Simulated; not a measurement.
## Elastic response of H11RhC6NClO2 (P-1) (88 atoms)

How stiff is H11RhC6NClO2 (P-1) (88 atoms), and how do its levels respond to strain?

Method: Kohn-Sham DFT, PBE+D3(BJ), PAW (set soft_2), plane waves.

## 1. The structure

The cell holds 88 atoms: 44 H, 4 Rh, 24 C, 4 N, 4 Cl and 8 O. Cell: a = 14.410 Å, b = 7.475 Å, c = 10.770 Å, α = 79.2°, β = 76.4°, γ = 61.2°. It derives from H11RhC6NClO2 (P-1), repeated 2×1×1. H11RhC6NClO2, space group P-1, structure from the Crystallography Open Database, 2 x 1 x 1 conventional cells; every coordinate displaced by a Gaussian of 0.02 Å; bonds to H set to neutron lengths (C-H 1.089, N-H 1.015, O-H 0.983, B-H 1.19 Å) where the listed ones are shorter.

Structure file:

```xyz
88
Lattice="14.4098 0.0000 0.0000 3.6011 6.5503 0.0000 2.5264 0.9156 10.4299" Properties=species:S:1:pos:R:3 pbc="T T T"
H     7.8316    1.2238    1.2550
H     5.4478    6.2482    9.1997
H     7.7920    1.4521    2.9801
H     5.5494    6.0078    7.4194
H     7.8339    3.6878    0.9390
H     5.4899    3.7824    9.4991
H     9.2378    3.1225    1.8699
H     4.0469    4.3356    8.5319
H     7.8428    3.8954    2.7223
H     5.5050    3.5358    7.6827
H     9.2219    6.6589    2.8603
H     4.0731    0.7939    7.5996
H     9.3930    6.6121    1.1499
H     3.8916    0.8991    9.3238
H     3.4831    1.2829    2.5982
H     9.8960    6.1825    7.8160
H     7.0802    6.2809    1.7565
H     6.2566    1.1992    8.7022
H     3.6663    1.2143    0.8025
H     9.6558    6.2548    9.6241
H     5.8639    2.3193    0.9943
H     7.4874    5.1391    9.4283
Rh    5.1930    3.3281    3.2768
Rh    8.1997    4.1185    7.1503
C     4.3933    4.6479    4.3690
C     8.9365    2.7670    6.0773
C     5.5357    2.3302    4.7386
C     7.7756    5.1130    5.6764
C     7.5199    1.9092    2.0261
C     5.8393    5.5940    8.4188
C     8.1395    3.2136    1.8798
C     5.1530    4.2241    8.5420
C     5.4226    0.6446    1.9147
C     7.9334    6.8160    8.5232
C     3.8787    0.7058    1.7337
C     9.4483    6.7715    8.6784
N     6.0739    1.9778    1.9730
N     7.2793    5.4923    8.4524
Cl    4.6204    4.6715    1.3719
Cl    8.7279    2.8299    9.0554
O    11.2017    5.4870    5.0294
O     2.1551    1.9578    5.4461
O     5.7821    1.6622    5.6089
O     7.5531    5.8125    4.8335
H    15.1026    1.2345    1.2510
H    12.6374    6.2246    9.1688
H    15.0053    1.4642    2.9910
H    12.8049    6.0257    7.4238
H    15.0362    3.7030    0.9379
H    12.7146    3.7539    9.4991
H    16.4482    3.1137    1.8802
H    11.3015    4.3336    8.5701
H    15.0517    3.9181    2.7128
H    12.6650    3.5650    7.7281
H    16.4020    6.6872    2.8543
H    11.3341    0.8444    7.5888
H    16.6285    6.6087    1.1138
H    11.0972    0.8851    9.3181
H    10.6741    1.2640    2.5741
H    17.0383    6.2019    7.8787
H    14.2848    6.2529    1.7751
H    13.4491    1.1899    8.7167
H    10.8562    1.2051    0.8168
H    16.8652    6.2511    9.6318
H    13.0545    2.2740    0.9667
H    14.6994    5.1589    9.4166
Rh   12.3462    3.3768    3.2588
Rh   15.3761    4.1074    7.1145
C    11.6055    4.6686    4.3388
C    16.1344    2.7754    6.0791
C    12.7552    2.3012    4.7363
C    14.9910    5.1407    5.6691
C    14.7384    1.8734    1.9894
C    13.0212    5.5609    8.3972
C    15.3437    3.2486    1.8731
C    12.3881    4.2280    8.5371
C    12.6029    0.6140    1.9265
C    15.1392    6.8596    8.4992
C    11.0798    0.7487    1.7740
C    16.6424    6.7421    8.7116
N    13.2597    1.9566    1.9426
N    14.5043    5.5375    8.4978
Cl   11.8168    4.6243    1.3915
Cl   15.9234    2.7832    9.0538
O     4.0126    5.4896    5.0305
O     9.3741    1.9765    5.4596
O    12.9619    1.6475    5.6064
O    14.7703    5.7684    4.8009
```

Limits known from the start: The main run has no spin polarisation, so moments on Rh can't form in it, and no Hubbard term.

## 2. Single point at the start

The forces at the start show how far the geometry lies from a minimum of this functional.

Contents of input.yaml:

```yaml
crystal:
  lattice:
    - [14.4098, 0.0, 0.0]
    - [3.60106, 6.5503, 0.0]
    - [2.52639, 0.91565, 10.42989]
  atoms:
    - { symbol: H, position: [0.47991, 0.17001, 0.12033] }
    - { symbol: H, position: [0.01585, 0.83058, 0.88205] }
    - { symbol: H, position: [0.44523, 0.18175, 0.28573] }
    - { symbol: H, position: [0.05604, 0.81774, 0.71136] }
    - { symbol: H, position: [0.39032, 0.55041, 0.09003] }
    - { symbol: H, position: [0.10882, 0.45012, 0.91076] }
    - { symbol: H, position: [0.49678, 0.45164, 0.17928] }
    - { symbol: H, position: [0.00059, 0.54754, 0.81802] }
    - { symbol: H, position: [0.35901, 0.5582, 0.26101] }
    - { symbol: H, position: [0.14372, 0.43683, 0.7366] }
    - { symbol: H, position: [0.34743, 0.97824, 0.27424] }
    - { symbol: H, position: [0.15008, 0.01934, 0.72864] }
    - { symbol: H, position: [0.38411, 0.99403, 0.11025] }
    - { symbol: H, position: [0.11026, 0.0123, 0.89395] }
    - { symbol: H, position: [0.1578, 0.16103, 0.24911] }
    - { symbol: H, position: [0.34568, 0.83909, 0.74938] }
    - { symbol: H, position: [0.22808, 0.93533, 0.16841] }
    - { symbol: H, position: [0.2713, 0.06645, 0.83435] }
    - { symbol: H, position: [0.1973, 0.17463, 0.07694] }
    - { symbol: H, position: [0.30191, 0.8259, 0.92274] }
    - { symbol: H, position: [0.30507, 0.34075, 0.09533] }
    - { symbol: H, position: [0.19663, 0.65819, 0.90397] }
    - { symbol: Rh, position: [0.1893, 0.46417, 0.31417] }
    - { symbol: Rh, position: [0.31566, 0.53292, 0.68556] }
    - { symbol: C, position: [0.06875, 0.65101, 0.41889] }
    - { symbol: C, position: [0.4328, 0.34097, 0.58268] }
    - { symbol: C, position: [0.23148, 0.29223, 0.45433] }
    - { symbol: C, position: [0.26813, 0.7045, 0.54424] }
    - { symbol: C, position: [0.42175, 0.26431, 0.19426] }
    - { symbol: C, position: [0.07849, 0.74118, 0.80718] }
    - { symbol: C, position: [0.41695, 0.46541, 0.18023] }
    - { symbol: C, position: [0.08147, 0.53038, 0.81899] }
    - { symbol: C, position: [0.32595, 0.07274, 0.18358] }
    - { symbol: C, position: [0.17579, 0.92633, 0.81719] }
    - { symbol: C, position: [0.21891, 0.08452, 0.16622] }
    - { symbol: C, position: [0.28053, 0.91746, 0.83207] }
    - { symbol: "N", position: [0.3195, 0.2755, 0.18917] }
    - { symbol: "N", position: [0.18185, 0.72519, 0.8104] }
    - { symbol: Cl, position: [0.12395, 0.69479, 0.13154] }
    - { symbol: Cl, position: [0.37584, 0.31066, 0.86822] }
    - { symbol: O, position: [0.50033, 0.77027, 0.48221] }
    - { symbol: O, position: [0.00156, 0.22589, 0.52216] }
    - { symbol: O, position: [0.26235, 0.17858, 0.53777] }
    - { symbol: O, position: [0.23735, 0.82258, 0.46343] }
    - { symbol: H, position: [0.98414, 0.1717, 0.11994] }
    - { symbol: H, position: [0.51611, 0.82739, 0.87909] }
    - { symbol: H, position: [0.9452, 0.18345, 0.28677] }
    - { symbol: H, position: [0.55881, 0.82041, 0.71178] }
    - { symbol: H, position: [0.88957, 0.55275, 0.08992] }
    - { symbol: H, position: [0.61128, 0.44578, 0.91076] }
    - { symbol: H, position: [0.99736, 0.45015, 0.18027] }
    - { symbol: H, position: [0.5036, 0.54673, 0.82169] }
    - { symbol: H, position: [0.85855, 0.56179, 0.2601] }
    - { symbol: H, position: [0.63888, 0.44068, 0.74096] }
    - { symbol: H, position: [0.84471, 0.98264, 0.27367] }
    - { symbol: H, position: [0.65219, 0.0272, 0.7276] }
    - { symbol: H, position: [0.88685, 0.99399, 0.10679] }
    - { symbol: H, position: [0.61092, 0.01023, 0.8934] }
    - { symbol: H, position: [0.65788, 0.15847, 0.2468] }
    - { symbol: H, position: [0.83975, 0.84122, 0.7554] }
    - { symbol: H, position: [0.72888, 0.9308, 0.17019] }
    - { symbol: H, position: [0.7706, 0.06483, 0.83574] }
    - { symbol: H, position: [0.69642, 0.17303, 0.07831] }
    - { symbol: H, position: [0.80226, 0.82523, 0.92348] }
    - { symbol: H, position: [0.80618, 0.3342, 0.09269] }
    - { symbol: H, position: [0.69653, 0.66137, 0.90285] }
    - { symbol: Rh, position: [0.6841, 0.47184, 0.31245] }
    - { symbol: Rh, position: [0.81459, 0.5317, 0.68213] }
    - { symbol: C, position: [0.56887, 0.65458, 0.416] }
    - { symbol: C, position: [0.93197, 0.34223, 0.58285] }
    - { symbol: C, position: [0.73363, 0.28784, 0.45411] }
    - { symbol: C, position: [0.7679, 0.70883, 0.54354] }
    - { symbol: C, position: [0.92455, 0.25934, 0.19074] }
    - { symbol: C, position: [0.57845, 0.73641, 0.80511] }
    - { symbol: C, position: [0.91566, 0.47084, 0.17959] }
    - { symbol: C, position: [0.58348, 0.53105, 0.81852] }
    - { symbol: C, position: [0.82525, 0.06791, 0.18471] }
    - { symbol: C, position: [0.67451, 0.93331, 0.81489] }
    - { symbol: C, position: [0.71646, 0.09053, 0.17009] }
    - { symbol: C, position: [0.78045, 0.91253, 0.83525] }
    - { symbol: "N", position: [0.81939, 0.27267, 0.18625] }
    - { symbol: "N", position: [0.68091, 0.73149, 0.81475] }
    - { symbol: Cl, position: [0.6249, 0.68732, 0.13341] }
    - { symbol: Cl, position: [0.87699, 0.30355, 0.86806] }
    - { symbol: O, position: [0.00131, 0.77065, 0.48232] }
    - { symbol: O, position: [0.50164, 0.22857, 0.52346] }
    - { symbol: O, position: [0.7612, 0.17637, 0.53753] }
    - { symbol: O, position: [0.74032, 0.81629, 0.4603] }
kpoints:
  mp_grid: { grid: [1, 2, 1] }
hamiltonian:
  xc: pbe
  dispersion: d3bj
scf:
  occupations: { method: gaussian, width: 0.025 }
output:
  forces: true
```

Launch:

```sh
> dft run input.yaml --threads 4 --pin off --max-ram 8192MiB --backend cpu --events-out ev --progress --plain --runs-dir out
```

Numbers of over 12 decimals in the logs are rounded to 6 here.

Log:

```text
[...]
Pseudopotentials: kind: paw
Pseudopotential: H, paw, valence charge 1, recommended cutoff 420 eV (normal), H.paw
Pseudopotential: Rh, paw, valence charge 17, recommended cutoff 420 eV (normal), Rh.paw
Pseudopotential: C, paw, valence charge 4, recommended cutoff 420 eV (normal), C.paw
Pseudopotential: N, paw, valence charge 5, recommended cutoff 420 eV (normal), N.paw
Pseudopotential: Cl, paw, valence charge 7, recommended cutoff 420 eV (normal), Cl.paw
Pseudopotential: O, paw, valence charge 6, recommended cutoff 420 eV (normal), O.paw
[... 5 lines on functional and potentials left out ...]
Crystal: 88 atoms, lattice volume = 984.462 Å³
Basis set: ecut = 420 eV, 19237 PW (Γ), exchange–correlation on 200×100×144 points (8 copies of the dense FFT grid, shifted against one another)
Bands: 240, of which v1, the nominal top of the filled ones, is band 152 counted from 1 (151 counted from 0)
Symmetry: 1 space group operations
Space group: P1 (ITA 1), of the structure as read, at distance tolerance 9.9e-5 Å
k-points: 2
[... 13 lines on functional and potentials left out ...]
Initial density: superposition of atomic densities (neutral atoms: chi_scale 0, normalization atom), corrected by the library's trained network
Initial wavefunctions: pseudopotential atomic-orbital guess
[...]
SCF iter   1: F=—  HF=-42740.812209 eV  |F-HF|=—  |Δ(HF+E_count)|=         —  Δρ=1.14e-2  dr2=2.10e0  ethr=1.77e-3  ⟨swp⟩=6.0  Hψ=2130  notcnv=0  defer=26
preconditioner: auto → Resta (q_TF=auto, 2.243 Å⁻¹)  ε∞=3.0  [insulator: Δε(μ)=3.177 eV  Ē_g=13.514 eV  σ=0.025 eV  W_gap=1.00  n_scr=188 (ndim 8)  ℏωp=18.9 eV  f_vac=0.173  D(μ)=0.00/eV (n_scr^D=0)  ε∞_Penn≈3.0]
SCF iter   2: F=—  HF=-42740.603245 eV  |F-HF|=—  |Δ(HF+E_count)|=   2.09e-1  Δρ=1.07e-2  dr2=1.48e0  ethr=6.92e-4  ⟨swp⟩=3.0  Hψ=742  notcnv=0  defer=160
SCF iter   3: F=—  HF=-42740.414731 eV  |F-HF|=—  |Δ(HF+E_count)|=   1.89e-1  Δρ=3.15e-3  dr2=1.61e-1  ethr=4.86e-4  ⟨swp⟩=3.0  Hψ=509  notcnv=0  defer=32
automatic band count: iteration 3 solves 176 bands in place of 240: the levels show a gap, and the empty bands left out lie too high to hold charge; the band table lists the bands solved (type scf.n_extra_bands for more)
SCF iter   4: F=—  HF=-42740.372762 eV  |F-HF|=—  |Δ(HF+E_count)|=   4.20e-2  Δρ=1.21e-3  dr2=2.39e-2  ethr=5.30e-5  ⟨swp⟩=2.0  Hψ=609  notcnv=0  defer=32
SCF iter   5: F=—  HF=-42740.367813 eV  |F-HF|=—  |Δ(HF+E_count)|=   4.95e-3  Δρ=6.73e-4  dr2=5.80e-3  ethr=7.85e-6  ⟨swp⟩=2.0  Hψ=602  notcnv=0  defer=32
[...]
SCF iter  11: F=—  HF=-42740.366930 eV  |F-HF|=—  |Δ(HF+E_count)|=   5.21e-7  Δρ=7.05e-6  dr2=6.56e-7  ethr=4.58e-10  ⟨swp⟩=2.0  Hψ=523  notcnv=0  defer=32
SCF iter  12: F=-42740.366930 eV  HF=-42740.366930 eV  |F-HF|=4.03e-8  |Δ(HF+E_count)|=   3.76e-8  Δρ=1.94e-6  dr2=3.52e-8  ethr=3.29e-11  ⟨swp⟩=3.0  Hψ=1430  notcnv=0
SCF 1 converged in 12 iterations: F = -42740.366930 eV  dr2 = 3.52e-8
[...]
SCF converged after 12 iterations
Free energy (F): -42740.366930 eV
Harris-Foulkes:  -42740.366930 eV  (|F-HF|=4.03e-8)
Internal energy: -42740.366930 eV  (E = F + TS)
E sigma→0 (E₀):  -42740.366930 eV
Fermi energy:    2.728210 eV
--- Per-component energies (eV) ---
[...]
Σ components = -42740.366930   (vs F -42740.366930, Δ=0.00e0)
--- Forces (eV/Å), atoms counted from 1 ---
  atom   1  H      0.40173516    -0.49397746    -0.56075555
  atom   2  H      0.17166894     0.32801351     0.14954657
  atom   3  H      0.10033916    -0.19724279     0.22279862
  atom   4  H      0.15162545     0.12849131     0.62610299
[...]
atom  88  O     -1.56866569     4.51094613    -6.24016429
  max |Σ_I F_I| component: 4.95e-5 eV/Å
```

It took 6 s on 4 threads of Intel Xeon 6975P-C (Granite Rapids), shared host; peak memory 2.5 GiB; 23 s of CPU time.

The r.m.s. force at the start is 1.4 eV/Å.

## 3. Cell and atoms relaxed

The cell is relaxed with the atoms, since the starting lattice needn't suit this functional.

Contents of input.yaml:

```yaml
crystal:
  lattice:
    - [14.4098, 0.0, 0.0]
    - [3.60106, 6.5503, 0.0]
    - [2.52639, 0.91565, 10.42989]
  atoms:
    [... the 88 atom lines of step 2 ...]
kpoints:
  mp_grid: { grid: [1, 2, 1] }
hamiltonian:
  xc: pbe
  dispersion: d3bj
scf:
  occupations: { method: gaussian, width: 0.025 }
output:
  forces: true
relax:
  f_tol: 0.05
  max_steps: 150
  cell: {}
```

Log:

```text
[...]
Crystal: 88 atoms, lattice volume = 984.462 Å³
Basis set: ecut = 420 eV, 19237 PW (Γ), exchange–correlation on 200×100×144 points (8 copies of the dense FFT grid, shifted against one another)
Bands: 240, of which v1, the nominal top of the filled ones, is band 152 counted from 1 (151 counted from 0)
Symmetry: 1 space group operations
[...]
k-points: 2
[...]
SCF iter   1: F=—  HF=-42740.812209 eV  |F-HF|=—  |Δ(HF+E_count)|=         —  Δρ=1.14e-2  dr2=2.10e0  ethr=1.77e-3  ⟨swp⟩=6.0  Hψ=2130  notcnv=0  defer=26
[...]
SCF iter  12: F=-42740.366930 eV  HF=-42740.366930 eV  |F-HF|=2.60e-8  |Δ(HF+E_count)|=   6.81e-8  Δρ=2.54e-6  dr2=6.93e-8  ethr=3.29e-11  ⟨swp⟩=3.0  Hψ=1420  notcnv=0
SCF 1 converged in 12 iterations: F = -42740.366930 eV  dr2 = 6.93e-8
[...]
relax step   1: F+E_penalty+E_count = -42740.36692966 eV  Δ(F+E_penalty+E_count) = +0.000e0 eV  max|allowed force component| = 6.240e0 eV/Å  Δτ_max = 0.0000 Å  P = +3.272 GPa  Ω = 984.462 Å³  (12 SCF iters, dr2 threshold 1.00e-7 eV, accepted)
[... from here on, the SCF cycles and remarks between the steps are left out ...]
relax step   2: F+E_penalty+E_count = -42742.24702468 eV  Δ(F+E_penalty+E_count) = -1.880e0 eV  max|allowed force component| = 1.037e0 eV/Å  Δτ_max = 0.1432 Å  P = +0.418 GPa  Ω = 957.152 Å³  energy of the carried Pulay correction = +6.741e-2 eV  (10 SCF iters, dr2 threshold 8.80e-6 eV, accepted)
relax step   3: F+E_penalty+E_count = -42742.37255893 eV  Δ(F+E_penalty+E_count) = -1.255e-1 eV  max|allowed force component| = 4.541e-1 eV/Å  Δτ_max = 0.1695 Å  P = -0.366 GPa  Ω = 983.535 Å³  energy of the carried Pulay correction = +2.258e-3 eV  (9 SCF iters, dr2 threshold 8.80e-6 eV, accepted)
relax step   4: F+E_penalty+E_count = -42742.43163088 eV  Δ(F+E_penalty+E_count) = -5.907e-2 eV  max|allowed force component| = 2.644e-1 eV/Å  Δτ_max = 0.0993 Å  P = -0.193 GPa  Ω = 978.748 Å³  energy of the carried Pulay correction = +1.395e-2 eV  (9 SCF iters, dr2 threshold 8.80e-6 eV, accepted)
relax step   5: F+E_penalty+E_count = -42742.45601099 eV  Δ(F+E_penalty+E_count) = -2.438e-2 eV  max|allowed force component| = 1.218e-1 eV/Å  Δτ_max = 0.0394 Å  P = -0.005 GPa  Ω = 973.428 Å³  energy of the carried Pulay correction = +2.701e-2 eV  (9 SCF iters, dr2 threshold 4.37e-6 eV, accepted)
relax step   6: F+E_penalty+E_count = -42742.45940005 eV  Δ(F+E_penalty+E_count) = -3.389e-3 eV  max|allowed force component| = 6.335e-2 eV/Å  Δτ_max = 0.0236 Å  P = +0.024 GPa  Ω = 973.632 Å³  energy of the carried Pulay correction = +2.651e-2 eV  (9 SCF iters, dr2 threshold 9.27e-7 eV, accepted)
relax step   7: F+E_penalty+E_count = -42742.45821102 eV  Δ(F+E_penalty+E_count) = +1.189e-3 eV  max|allowed force component| = 3.955e-2 eV/Å  Δτ_max = 0.0251 Å  P = +0.013 GPa  Ω = 975.102 Å³  energy of the carried Pulay correction = +2.289e-2 eV  (9 SCF iters, dr2 threshold 2.51e-7 eV, accepted)
relax step   8: F+E_penalty+E_count = -42742.43788667 eV  Δ(F+E_penalty+E_count) = +2.032e-2 eV  max|allowed force component| = 3.835e-2 eV/Å  Δτ_max = 0.0000 Å  P = -0.019 GPa  Ω = 975.102 Å³  stress off target by 3.39e-2 GPa  SCF on the basis re-selected at this cell (its energy is not comparable with the rows above)  (6 SCF iters)
basis re-selected at this cell: Δ(F+E_penalty+E_count) = +2.032e-2 eV, ΔP = -0.032 GPa vs the last step (what re-selecting the basis moved, of the pressure what is left beyond the Pulay correction that the steps carried, after the strain that the cell walked since its last selection, [...]
SCF converged after 6 iterations
Free energy (F): -42742.437887 eV
[...]
Internal energy: -42742.437887 eV  (E = F + TS)
E sigma→0 (E₀):  -42742.437887 eV
Fermi energy:    2.651014 eV
[...]
--- Forces (eV/Å), atoms counted from 1 ---
  atom   1  H     -0.00054947    -0.00520495     0.00373938
  atom   2  H     -0.00297523    -0.00108831    -0.00236448
  atom   3  H      0.00401710    -0.00201117    -0.00114378
  atom   4  H     -0.00570522    -0.00338349     0.00139323
  atom   5  H      0.00312315     0.00201280     0.00539410
  atom   6  H      0.00169423     0.00208600    -0.00523083
  atom   7  H     -0.00011257     0.00571687     0.00219998
  atom   8  H      0.00176311    -0.00178700    -0.00338507
  atom   9  H      0.00293904     0.00337044    -0.00348575
  atom  10  H      0.00008932     0.00175125     0.00326516
  atom  11  H     -0.00542579    -0.00150920     0.00101862
  atom  12  H      0.00097595     0.00372079     0.00094566
  atom  13  H     -0.00757959     0.00293692     0.00082677
  atom  14  H      0.00011619     0.00375692     0.00412929
[...]
atom  87  O      0.00607193     0.00091974     0.00882250
  atom  88  O     -0.00427283     0.01536112    -0.02912893
  max |Σ_I F_I| component: 2.57e-6 eV/Å
--- Stress (GPa, compression-positive) ---
       -0.023542       0.007118      -0.012010
        0.007119      -0.014878      -0.003232
       -0.012010      -0.003232      -0.018334
  P = ⅓ Tr σ = -0.0189 GPa (-0.189 kbar)
--- Relaxed structure (7 steps of the walk, 7 accepted, 1 SCFs on fresh bases) ---
  F+E_penalty+E_count = -42742.43788667 eV   max|allowed force component| = 3.835e-2 eV/Å   (the final SCF, on the basis selected at the relaxed cell)
  cell:  # Å, volume = 975.1016 Å³
    - [14.330980, -0.00357266, -0.030008]
    - [3.579739, 6.533131, -0.000560541]
    - [2.490624, 0.923797, 10.409185]
  atoms:
    - { symbol: H, position: [0.484334, 0.163171, 0.126394] }
    - { symbol: H, position: [0.015719, 0.836481, 0.873852] }
    - { symbol: H, position: [0.440744, 0.182366, 0.293537] }
    - { symbol: H, position: [0.058838, 0.816954, 0.706725] }
[...]
- { symbol: O, position: [0.744940, 0.815384, 0.455966] }
```

Elapsed: 47 s, on 4 threads; peak memory 2.5 GiB; 3 min of CPU time.

The relaxation converged after 7 steps, with a largest force component of 0.038 eV/Å.

[end of part 1 of 3]

[Logs are printed without paths, hosts, clocks, repeated set-up lines and the standing remarks that a program may print on its own settings, such as how far it seeks lower states.]

[Hosts, paths, dates, database ids (printed as entryN), source tags and the programs' standing remarks are cut or masked in the printed files.]
